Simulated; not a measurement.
# Simulated STM of 1T-HfO2 on Pt(111), part 2 of 3

What would an STM show on 1T-HfO2 on Pt(111) at several biases?

Plane-wave DFT, PBE-D3(BJ), built-in PAW (the session's first sound run).

So far. Step 2 (Relaxation): The work function of the upper face is 5.07 eV.

## Step 3: Band densities for the images

This step: plane-wave DFT, PBE-D3(BJ), built-in PAW; Tersoff-Hamann images.

In the Tersoff-Hamann model the current follows the density of the states between the Fermi level and the bias, at the tip's place. That density is a faint tail, so the mesh is dense, empty bands are added and converged tightly, and narrow windows give the spectrum.

Contents of input.yaml:

```yaml
crystal:
  lattice:
    - [5.6118446165, 0.0, 0.0]
    - [-2.8059223083, 4.86, 0.0]
    - [0.0, 0.0, 29.3082300415]
  atoms:
    - { symbol: Pt, position: [0.0, 0.0, 0.2900209255] }
    - { symbol: Pt, position: [0.0, 0.5, 0.2900209255] }
    - { symbol: Pt, position: [0.5, 0.0, 0.2900209255] }
    - { symbol: Pt, position: [0.5, 0.5, 0.2900209255] }
    - { symbol: Pt, position: [0.3333333333, 0.1666666667, 0.3672420013] }
    - { symbol: Pt, position: [0.3333333333, 0.6666666667, 0.3672420013] }
    - { symbol: Pt, position: [0.8333333333, 0.1666666667, 0.3672420013] }
    - { symbol: Pt, position: [0.8333333333, 0.6666666667, 0.3672420013] }
    - { symbol: Pt, position: [0.1673442827, 0.3336856966, 0.4431556169] }
    - { symbol: Pt, position: [0.1666666667, 0.8333333333, 0.4430447386] }
    - { symbol: Pt, position: [0.6663143034, 0.3336585861, 0.4431556169] }
    - { symbol: Pt, position: [0.6663414139, 0.8326557173, 0.4431556169] }
    - { symbol: Pt, position: [-0.0005331313, -0.00058767, 0.5204145968] }
    - { symbol: Pt, position: [0.00058767, 0.5000545387, 0.5204145968] }
    - { symbol: Pt, position: [0.4999454613, 0.0005331313, 0.5204145968] }
    - { symbol: Pt, position: [0.5, 0.5, 0.5213402616] }
    - { symbol: O, position: [0.5, 0.5, 0.6187642473] }
    - { symbol: O, position: [0.8333333333, 0.1666666667, 0.619482002] }
    - { symbol: O, position: [0.1666666667, 0.8333333333, 0.6194635909] }
    - { symbol: Hf, position: [0.4999970996, 0.1663992132, 0.6519960263] }
    - { symbol: Hf, position: [0.8336007868, 0.8335978864, 0.6519960263] }
    - { symbol: Hf, position: [0.1664021136, 0.5000029004, 0.6519960263] }
    - { symbol: O, position: [0.4999898133, 0.8327408092, 0.6852706952] }
    - { symbol: O, position: [0.8327509959, 0.5000101867, 0.6852706952] }
    - { symbol: O, position: [0.1672591908, 0.1672490041, 0.6852706952] }
kpoints:
  mp_grid: { grid: [12, 12, 1] }
hamiltonian:
  xc: pbe
  dispersion: d3bj
scf:
  occupations: { method: fermi_dirac, width: 0.05 }
  convergence: { dr2_threshold: 1.0e-09 }
  n_extra_bands: 46
efield:
  axis: 3
  dipole_correction: true
  ramp_position: 0.97
  ramp_width: 0.06
output:
  band_densities:
    - { e_range: [-0.1, 0] }
    - { e_range: [-0.5, 0] }
    - { e_range: [-1.0, 0] }
    - { e_range: [0, 0.1] }
    - { e_range: [0, 0.5] }
    - { e_range: [0, 1.0] }
    - { e_range: [-2.0, -1.8] }
    - { e_range: [-1.8, -1.6] }
    - { e_range: [-1.6, -1.4] }
    - { e_range: [-1.4, -1.2] }
    - { e_range: [-1.2, -1.0] }
    - { e_range: [-1.0, -0.8] }
    - { e_range: [-0.8, -0.6] }
    - { e_range: [-0.6, -0.4] }
    - { e_range: [-0.4, -0.2] }
    - { e_range: [-0.2, 0.0] }
    - { e_range: [0.0, 0.2] }
    - { e_range: [0.2, 0.4] }
    - { e_range: [0.4, 0.6] }
    - { e_range: [0.6, 0.8] }
    - { e_range: [0.8, 1.0] }
    - { e_range: [1.0, 1.2] }
    - { e_range: [1.2, 1.4] }
    - { e_range: [1.4, 1.6] }
    - { e_range: [1.6, 1.8] }
    - { e_range: [1.8, 2.0] }
  band_residual_tolerance: 0.0001
  dos: { projected: true, e_range: [-5, 4] }
  write_potential: true
  write_density: true
  volumetric_format: npy
```

Started as:

```
> dft run input.yaml --threads 4 --pin off --max-ram 12288MiB --backend cpu --events-out ev --progress --plain --runs-dir out
```

Numbers of over 12 decimals in the logs are rounded to 6 here.

Output:

```text
[...]
Crystal: 25 atoms, lattice volume = 799.340 Å³
Basis set: ecut = 420 eV, 15673 PW (Γ)
Bands: 247, of which v1, the nominal top of the filled ones, is band 201 counted from 1 (200 counted from 0)
Symmetry: 3 space group operations
[...]
k-points: 26 of 144 (time reversal used)
[...]
SCF iter   1: F=—  HF=-250957.364782 eV  |F-HF|=—  |Δ(HF+E_count)|=         —  Δρ=8.02e-3  dr2=6.65e0  ethr=1.77e-3  p=0.013 e·Å  D=2.89e-3 V/Å  ΔV_dip=-0.08 eV  dr2_dipole=1.86e0  V_vac-E_F(+/−)=5.08/5.16 eV  ⟨swp⟩=7.1  Hψ=23730  notcnv=0  defer=654
[...]
SCF iter  16: F=-250957.301876 eV  HF=-250957.301876 eV  |F-HF|=4.95e-10  |Δ(HF+E_count)|=  7.28e-10  Δρ=2.31e-7  dr2=7.06e-10  ethr=1.00e-12  p=0.090 e·Å  D=2.03e-2 V/Å  ΔV_dip=-0.60 eV  dr2_dipole=1.54e-10  V_vac-E_F(+/−)=5.07/5.67 eV  ⟨swp⟩=18.7  Hψ=31326  notcnv=0
SCF 1 converged in 16 iterations: F = -250957.301876 eV  dr2 = 7.06e-10
[...]
SCF converged after 16 iterations
Free energy (F): -250957.301876 eV
[...]
Internal energy: -250957.027325 eV  (E = F + TS)
E sigma→0 (E₀):  -250957.164600 eV
Entropy (-TS):   -0.274551 eV (-10.982 meV/atom)
Fermi energy:    6.128840 eV
Dipole field:    D = 0.020334 V/Å  (p = 0.089824 e·Å, saw-weighted, corrected)
Work function:   Φ+ = 5.0719 eV   Φ− = 5.6678 eV
[...]
--- Band table (eV; the first three rows and the last of 26) ---
  k-point 0: bands = [... 197 lower, 6.3600, 6.3608, 6.6187, 6.6187, 6.6225, 6.6629, 6.6629, 6.6678, ... 42 higher]
  k-point 1: bands = [... 197 lower, 6.3095, 6.3158, 6.4466, 6.4538, 6.5378, 6.5416, 6.5475, 6.5998, ... 42 higher]
  k-point 2: bands = [... 197 lower, 6.1442, 6.1949, 6.2195, 6.2214, 6.3309, 6.4433, 6.4469, 6.4513, ... 42 higher]
  k-point 25: bands = [... 197 lower, 5.5986, 5.7135, 5.7281, 5.7301, 5.8520, 5.8732, 5.8757, 5.9387, ... 42 higher]
--- Band densities, each state counted as filled ---
  window                                       electrons  max residual (eV)  cut levels
  e_range: [-0.1, 0]                            3.416667             3.1e-6           0
  e_range: [-0.5, 0]                           14.763889             3.1e-6           0
  e_range: [-1, 0]                             26.652778             3.1e-6           0
  e_range: [0, 0.1]                             3.986111             1.2e-5           0
  e_range: [0, 0.5]                             9.652778             2.5e-5           0
  e_range: [0, 1]                              13.000000             4.4e-5           0
  e_range: [-2, -1.8]                           4.194444             1.2e-6           0
  e_range: [-1.8, -1.6]                         4.333333             1.7e-6           0
  e_range: [-1.6, -1.4]                         4.250000             1.5e-6           0
  e_range: [-1.4, -1.2]                         5.527778             1.7e-6           0
  e_range: [-1.2, -1]                           6.333333             1.8e-6           0
  e_range: [-1, -0.8]                           4.875000             1.8e-6           0
  e_range: [-0.8, -0.6]                         4.152778             1.8e-6           0
  e_range: [-0.6, -0.4]                         5.000000             1.4e-6           0
  e_range: [-0.4, -0.2]                         5.305556             1.8e-6           0
  e_range: [-0.2, 0]                            7.319444             3.1e-6           0
  e_range: [0, 0.2]                             5.569444             1.2e-5           0
  e_range: [0.2, 0.4]                           3.708333             1.6e-5           0
  e_range: [0.4, 0.6]                           1.416667             3.5e-5           0
  e_range: [0.6, 0.8]                           1.250000             1.3e-5           0
  e_range: [0.8, 1]                             1.055556             4.4e-5           0
  e_range: [1, 1.2]                             0.583333             3.3e-5           0
  e_range: [1.2, 1.4]                           1.416667             2.3e-5           0
  e_range: [1.4, 1.6]                           0.916667             3.4e-5           0
  e_range: [1.6, 1.8]                           0.916667             1.1e-5           0
  e_range: [1.8, 2]                             1.291667             1.2e-5           0
```

Run time: 3.5 min. Hardware: 4 threads of Intel Xeon Platinum 8488C (Sapphire Rapids), shared host; peak memory 7.3 GiB; 14 min of CPU time.

This step gave:

* energy at zero smearing: -250957.1646 eV
* work function, upper face: 5.072 eV
* work function, lower face: 5.668 eV
* dipole along the normal: 0.08982 e·Å
* decay constant at -0.1 V: 1.219 Å⁻¹
* decay constant at -0.5 V: 1.220 Å⁻¹
* decay constant at -1 V: 1.241 Å⁻¹
* decay constant at +0.1 V: 1.308 Å⁻¹
* decay constant at +0.5 V: 1.130 Å⁻¹
* decay constant at +1 V: 1.085 Å⁻¹
* step between the vacuum levels: -0.5959 eV

Tip height over the top atom over a1 and a2. Constant current at the density 1.280e-08 e/Å^3, sample bias +0.1 V.

Ten even steps from '_' (2.82 Å) to '@' (3.11 Å):
```
######**++==++**##%%@@@@@@%%**++++++**##
****++++====++##%%@@@@@@@@##**++==++++**
++++======++**##%%@@@@@@%%**++==--====++
==========++**##%%@@@@%%##++==------====
++++++====++**##%%%%%%##++==--::----==++
****++++==++++**####**++--::::::--++++**
####**++====++++++++==--::..::==++**####
%%##**++==----==----::....::--++##%%%%%%
%%##**==----::::::..____..--++##%%@@@@@@
%%##++==--::::....______::==**%%@@@@@@@@
##**++------::::..____..--++##%%@@@@@@%%
**++========----::....::--++##%%@@@@%%##
++++++++++++++==--::..::==++**##%%####**
++++****####**++--::::--==++**********++
++**##%%%%%%##++==::::--==++++++++++++++
**%%@@@@@@%%##++--------==++++++++++++++
##@@@@@@@@%%**++----==++++++++++++++++**
%%@@@@@@%%##++======++********++++++**##
%%@@@@%%##**++==++**########**++++++**##
%%%%%%##**++==++**##%%%%%%##**++++++**##
```
Columns: a1 from 0 to 0.95; rows upwards: a2 from 0 to 0.95.

Tip height over the top atom over a1 and a2. Constant current at the density 2.896e-08 e/Å^3, sample bias -0.1 V.

Values in Å, 12 rows by 16 columns, each cell a mean:
```
3.01 3.00 2.98 2.97 2.96 2.98 3.01 3.04 3.06 3.05 3.03 3.01 2.98 2.98 2.99 3.00
2.98 2.97 2.96 2.95 2.97 3.00 3.03 3.06 3.07 3.05 3.03 3.00 2.97 2.97 2.98 2.99
2.98 2.97 2.96 2.96 2.98 3.01 3.04 3.06 3.05 3.03 3.00 2.98 2.97 2.97 2.98 2.98
3.00 2.99 2.98 2.98 2.99 3.01 3.02 3.02 3.01 2.98 2.97 2.96 2.98 3.00 3.01 3.01
3.03 3.01 2.99 2.98 2.98 2.99 2.99 2.98 2.96 2.95 2.96 2.98 3.02 3.04 3.05 3.05
3.03 3.01 2.98 2.97 2.97 2.96 2.96 2.94 2.93 2.94 2.97 3.01 3.05 3.06 3.07 3.06
3.01 2.99 2.98 2.97 2.97 2.97 2.96 2.94 2.94 2.96 2.99 3.03 3.05 3.06 3.05 3.03
2.98 2.98 2.99 3.00 3.01 3.00 2.98 2.96 2.96 2.97 2.99 3.01 3.02 3.02 3.01 2.99
2.98 3.00 3.03 3.04 3.04 3.02 3.00 2.97 2.97 2.97 2.98 2.99 2.99 2.98 2.97 2.96
3.01 3.04 3.06 3.07 3.05 3.02 2.99 2.98 2.97 2.98 2.98 2.97 2.96 2.95 2.95 2.97
3.04 3.06 3.06 3.05 3.02 3.00 2.98 2.98 2.99 3.00 2.99 2.98 2.96 2.95 2.97 3.00
3.04 3.04 3.04 3.01 2.99 2.98 2.99 3.01 3.03 3.03 3.02 3.00 2.97 2.97 2.99 3.01
```
Columns: a1 from 0 to 0.95; rows upwards: a2 from 0 to 0.95.

Tip height over the top atom over a1 and a2. Constant current at the density 2.209e-10 e/Å^3, sample bias -0.1 V.

Ten even steps from '_' (4.996 Å) to '@' (5.009 Å):
```
--======--------==********--::______..--
--------------==**##@@%%**--..______::--
::----------==++##@@@@@@**--..______..::
::----------==**%%@@@@##==::________..::
------------==**####**==::________..::--
====----::----==++++==::________..::--==
++==--::::::::------::________..--==****
**==--::..............______..--++##%%##
**----..____________....__..--++##@@@@##
==--::____________........::==**@@@@@@**
--..______________....____::==##@@%%**++
..______________..________::==******==--
______..::::::::..________::--------::__
____..--======--..________....::....____
__::--**##**++--..______________________
..--**@@@@##++--..______________________
--**%%@@@@##==::..____________________..
==**@@@@%%**--::....::....____________::
++**####**==--::::--------::..________--
==****++==--::::----==++==--..______..--
```
Columns: a1 from 0 to 0.95; rows upwards: a2 from 0 to 0.95.

Tip height over the top atom over a1 and a2. Constant current at the density 3.268e-07 e/Å^3, sample bias -0.5 V.

Ten even steps from '_' (2.94 Å) to '@' (3.07 Å):
```
++++==--::::::--++##%%%%%%##++==------==
------::..::--==**%%@@@@%%##++--::::::--
::::::....::--++##@@@@@@%%**--::......::
::::......::==**%%@@@@%%**==::..__....::
--::::::::--==**##%%##**==::..__....::--
==----::::--==++****++==::..__..::--====
++==--::::::--======--::..__..::==++****
**++--::....::::::::..____..::==**##%%##
##++--............________::==**%%@@@@%%
**==::..________________..--++##@@@@@@%%
++--::..........________::==**%%@@@@%%##
==--::::::::::::..____..::==**%%%%%%##**
--------======--::..__..::==**####**++==
--==++******++==::..__..::--++++++++==--
==++##%%%%##**==::..__..::--======------
++##%%@@@@%%**==::..__..::------------==
**%%@@@@@@##++--......::--------------++
##%%@@@@%%**==::....::--======------==++
##%%%%##**==--::::--==++**++++==----==**
**##**++==--::::--++**####**++==----==++
```
Columns: a1 from 0 to 0.95; rows upwards: a2 from 0 to 0.95.

Density over a1 and a2. Constant height 5 Å over the top atom, sample bias +0.1 V.

Values in units of 1e-11 e/Å³, 12 rows by 16 columns, each cell a mean:
```
7.0 7.1 7.1 7.1 7.1 7.1 7.1 7.2 7.3 7.3 7.2 7.0 6.9 6.8 6.8 6.9
7.0 7.1 7.2 7.2 7.1 7.1 7.2 7.2 7.2 7.1 6.9 6.7 6.6 6.6 6.6 6.8
7.0 7.1 7.1 7.1 7.0 7.0 7.0 7.0 6.9 6.8 6.6 6.4 6.4 6.5 6.6 6.8
7.1 7.1 7.0 6.9 6.8 6.7 6.7 6.6 6.5 6.4 6.3 6.3 6.4 6.6 6.8 7.0
7.2 7.0 6.9 6.7 6.5 6.4 6.4 6.4 6.3 6.3 6.3 6.4 6.6 6.8 7.1 7.2
7.1 6.9 6.7 6.5 6.4 6.3 6.3 6.3 6.3 6.3 6.4 6.5 6.8 7.1 7.3 7.3
7.0 6.8 6.6 6.5 6.4 6.3 6.3 6.3 6.3 6.3 6.5 6.7 7.0 7.2 7.3 7.2
7.0 6.8 6.7 6.6 6.6 6.5 6.4 6.3 6.3 6.4 6.6 6.8 7.1 7.2 7.2 7.2
7.1 7.0 7.0 6.9 6.8 6.6 6.5 6.3 6.3 6.5 6.7 6.9 7.1 7.2 7.2 7.2
7.2 7.2 7.2 7.1 6.9 6.7 6.5 6.5 6.5 6.7 6.9 7.1 7.2 7.3 7.3 7.2
7.3 7.3 7.3 7.2 6.9 6.8 6.7 6.7 6.8 6.9 7.1 7.2 7.3 7.3 7.2 7.2
7.2 7.2 7.2 7.1 7.0 6.9 6.9 6.9 7.1 7.2 7.2 7.2 7.1 7.1 7.1 7.1
```
Columns: a1 from 0 to 0.95; rows upwards: a2 from 0 to 0.95.

The local density of states 4 A over the top atom by energy, zero at the Fermi level; values in e/(Å³ eV):

| energy (eV) | mean over the cell | over O (atom 23) | over Hf (atom 20) |
| --- | --- | --- | --- |
| -1.90 | 1.1e-8 | 1.4e-8 | 8.6e-9 |
| -1.70 | 2.3e-8 | 2.7e-8 | 2.0e-8 |
| -1.50 | 2.3e-8 | 2.6e-8 | 2.0e-8 |
| -1.30 | 3.6e-8 | 4.2e-8 | 3.3e-8 |
| -1.10 | 3.6e-8 | 3.8e-8 | 3.4e-8 |
| -0.90 | 2.4e-8 | 2.6e-8 | 2.3e-8 |
| -0.70 | 6.0e-8 | 6.4e-8 | 5.8e-8 |
| -0.50 | 4.2e-8 | 4.4e-8 | 4.1e-8 |
| -0.30 | 5.9e-8 | 6.3e-8 | 5.5e-8 |
| -0.10 | 4.4e-8 | 4.6e-8 | 4.3e-8 |
| -0.05 | 2.5e-8 | 2.7e-8 | 2.4e-8 |
| 0.05 | 9.0e-9 | 1.0e-8 | 8.0e-9 |
| 0.10 | 1.2e-7 | 1.2e-7 | 1.2e-7 |
| 0.30 | 7.6e-9 | 6.9e-9 | 8.4e-9 |
| 0.50 | 9.8e-8 | 9.8e-8 | 9.9e-8 |
| 0.70 | 8.6e-8 | 8.7e-8 | 8.6e-8 |
| 0.90 | 2.2e-7 | 2.2e-7 | 2.2e-7 |
| 1.10 | 1.0e-7 | 1.0e-7 | 1.1e-7 |
| 1.30 | 5.0e-7 | 5.1e-7 | 5.1e-7 |
| 1.50 | 6.0e-8 | 5.5e-8 | 6.5e-8 |
| 1.70 | 6.8e-7 | 6.6e-7 | 7.1e-7 |
| 1.90 | 7.7e-7 | 6.6e-7 | 8.7e-7 |

States from 0 to 1 eV. Planar mean of the window's density against height over the top atom:

| height over the top atom (Å) | planar mean of the window's density (e/Å³) |
| --- | --- |
| 1.50 | 2.0e-5 |
| 1.75 | 1.2e-5 |
| 2.00 | 7.2e-6 |
| 2.25 | 4.4e-6 |
| 2.50 | 2.6e-6 |
| 2.75 | 1.5e-6 |
| 3.00 | 9.1e-7 |
| 3.25 | 5.4e-7 |
| 3.50 | 3.1e-7 |
| 3.75 | 1.8e-7 |
| 4.00 | 1.1e-7 |
| 4.25 | 6.1e-8 |
| 4.50 | 3.6e-8 |
| 4.75 | 2.1e-8 |
| 5.00 | 1.2e-8 |
| 5.25 | 7.0e-9 |
| 5.50 | 4.0e-9 |
| 5.75 | 2.3e-9 |
| 6.00 | 1.3e-9 |
| 6.25 | 7.7e-10 |
| 6.50 | 4.3e-10 |
| 6.75 | 2.4e-10 |
| 7.00 | 1.3e-10 |
| 7.25 | 6.5e-11 |

Projected DOS per atom over height of the atomic layer and energy from the Fermi level. Layers: Pt4 Pt4 Pt4 Pt4 O3 Hf3 O3 from below.

Ten even steps from '_' (0.00 states/eV) to '@' (2.58 states/eV), each cell a mean:
```
__________%%__
________..@@..
__________++__
....__..__%%__
__________**__
..____..______
..____..______
..____..______
::....::______
**####**______
********______
**====**______
%%++==@@______
**====**______
##++++**______
++----**______
@@====%%..__..
%%####%%**__##
**####**--__==
--====--++..%%
==++++==++::**
========::__..
```
Columns: height of the atomic layer (Å) from 8.5 to 20.1 (not evenly spaced); rows upwards: energy from the Fermi level (eV) from -4.97 to 3.92.

Band density in the ca plane at fractional y = 0.500, with atoms of Pt and O and Hf within 0.2 Å of it.

Ten steps, logarithmic in the rise over the least value, from '0' (0.000 Å⁻³) to '9' (0.066 Å⁻³), each cell a mean:
```
99732332101232137999864210000000000000000000
87524564313555325898753100000001100000000000
54235787425787523565432100000001100000000000
32135788536887531233221000000000000000000000
64235787425787522565432000000000000000000000
87524554213565325898753101100000000000000000
99631332101233247999974113321100000000000000
99731221101222148999974114432100000000000000
98623443212344236899863102211100000000000000
76425776424676424677642100000000000000000000
43235788535887522344321000000000000000000000
43235787536887522344321100000000000000000000
76425675324676424677642100000000000000000000
98622443212444226899863210000000000000000000
99731121001121137999864210000000000000000000
```
Columns run along c (16.0 Å, from fractional 0.30 to 0.84 of the cell), rows up along a (5.6 Å). Atoms in or near the plane, at fractional coordinates: Pt at (0.52, 0.00), Pt at (0.52, 0.50), O at (0.62, 0.50), Hf at (0.65, 0.17), O at (0.69, 0.83).

Band density in the ca plane at fractional y = 0.500, with atoms of Pt and O and Hf within 0.2 Å of it.

Values in Å⁻³, 8 rows by 16 columns, each cell a mean:
```
0.02 0.01 0.02 0.02 0.20 0.14 0.01 0.00 0.00 0.00 0.00 0.00 0.00 0.00 0.00 0.00
0.10 0.02 0.10 0.02 0.03 0.02 0.00 0.00 0.00 0.00 0.00 0.00 0.00 0.00 0.00 0.00
0.07 0.02 0.08 0.02 0.06 0.04 0.00 0.00 0.00 0.00 0.00 0.00 0.00 0.00 0.00 0.00
0.01 0.00 0.01 0.03 0.28 0.21 0.01 0.02 0.01 0.00 0.00 0.00 0.00 0.00 0.00 0.00
0.02 0.01 0.02 0.02 0.21 0.15 0.01 0.01 0.00 0.00 0.00 0.00 0.00 0.00 0.00 0.00
0.10 0.02 0.10 0.02 0.03 0.02 0.00 0.00 0.00 0.00 0.00 0.00 0.00 0.00 0.00 0.00
0.07 0.02 0.08 0.02 0.06 0.04 0.01 0.00 0.00 0.00 0.00 0.00 0.00 0.00 0.00 0.00
0.01 0.00 0.01 0.03 0.27 0.19 0.02 0.00 0.00 0.00 0.00 0.00 0.00 0.00 0.00 0.00
```
Columns run along c (16.0 Å, from fractional 0.36 to 0.91 of the cell), rows up along a (5.6 Å). Atoms in or near the plane, at fractional coordinates: Pt at (0.52, 0.00), Pt at (0.52, 0.50), O at (0.62, 0.50), Hf at (0.65, 0.17), O at (0.69, 0.83).

(Part 2 of 3 ends here.)

[Logs are printed without paths, hosts, clocks, repeated set-up lines and the standing remarks that a program may print on its own settings, such as how far it seeks lower states.]

[Hosts, paths, dates, database ids (printed as entryN), source tags and the programs' standing remarks are cut or masked in the printed files.]
